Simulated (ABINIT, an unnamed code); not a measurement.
BH3 (Pm-3m): zone-centre phonons. The structure is cubic, space group Pm-3m (No. 221). Conventional cell: a = 2.787 Å, b = 2.787 Å, c = 2.787 Å, α = 90.00°, β = 90.00°, γ = 90.00°. Nearest to B lie 6 H at 1.39 Å. Nearest to H lie 2 B at 1.39 Å. Farther neighbours are not listed. The calculation used DFT LDA, scalar-relativistic, plane waves, PseudoDojo norm-conserving pseudopotentials in ABINIT 10.8.3, with cutoff 34 Ha, 12×12×12 k-mesh, nonlocal form spherical harmonics, fermi-dirac occupations, smearing width 0.01 Ha, q point (0, 0, 0), tolvrs 1.00e-10 in one of its runs. The space group after relaxation is Pm-3m. The volume per atom is 5.41 Å³. The highest optical zone-centre mode (no LO-TO term) is 1599 cm⁻¹. The lowest optical zone-centre mode is 402.1 cm⁻¹. It took 3 runs, 64 s in all on 4 MPI ranks of Arm Neoverse V2, shared host (the runs of this entry). At the LDA level the optical modes of BH3 (Pm-3m) at the zone centre run from 402 to 1599 cm⁻¹. These are harmonic frequencies: anharmonic shifts and widths and the lattice's thermal expansion are left out. The structure was built from a prototype and need not be the compound's stable phase. In a metal the frequencies hang on the k mesh and the smearing, most of all near Kohn anomalies. A run on a mesh of wavevectors was begun and cut off at its time limit; it is not shown, and nothing is said of wavevectors that it left out.

```xyz
4
Lattice="2.7871 0.0000 0.0000 0.0000 2.7871 0.0000 0.0000 0.0000 2.7871" Properties=species:S:1:pos:R:3 pbc="T T T"
B     0.0000    0.0000    0.0000
H     1.3935    0.0000    0.0000
H     0.0000    1.3935    0.0000
H     0.0000    0.0000    1.3935
```

[Host names and launcher messages were left out of these logs when they were recorded.]

[Logs are printed without paths, hosts, clocks, repeated set-up lines and the standing remarks that a program may print on its own settings, such as how far it seeks lower states.]

[Hosts, paths, dates, database ids (printed as entryN), source tags and the programs' standing remarks are cut or masked in the printed files.]
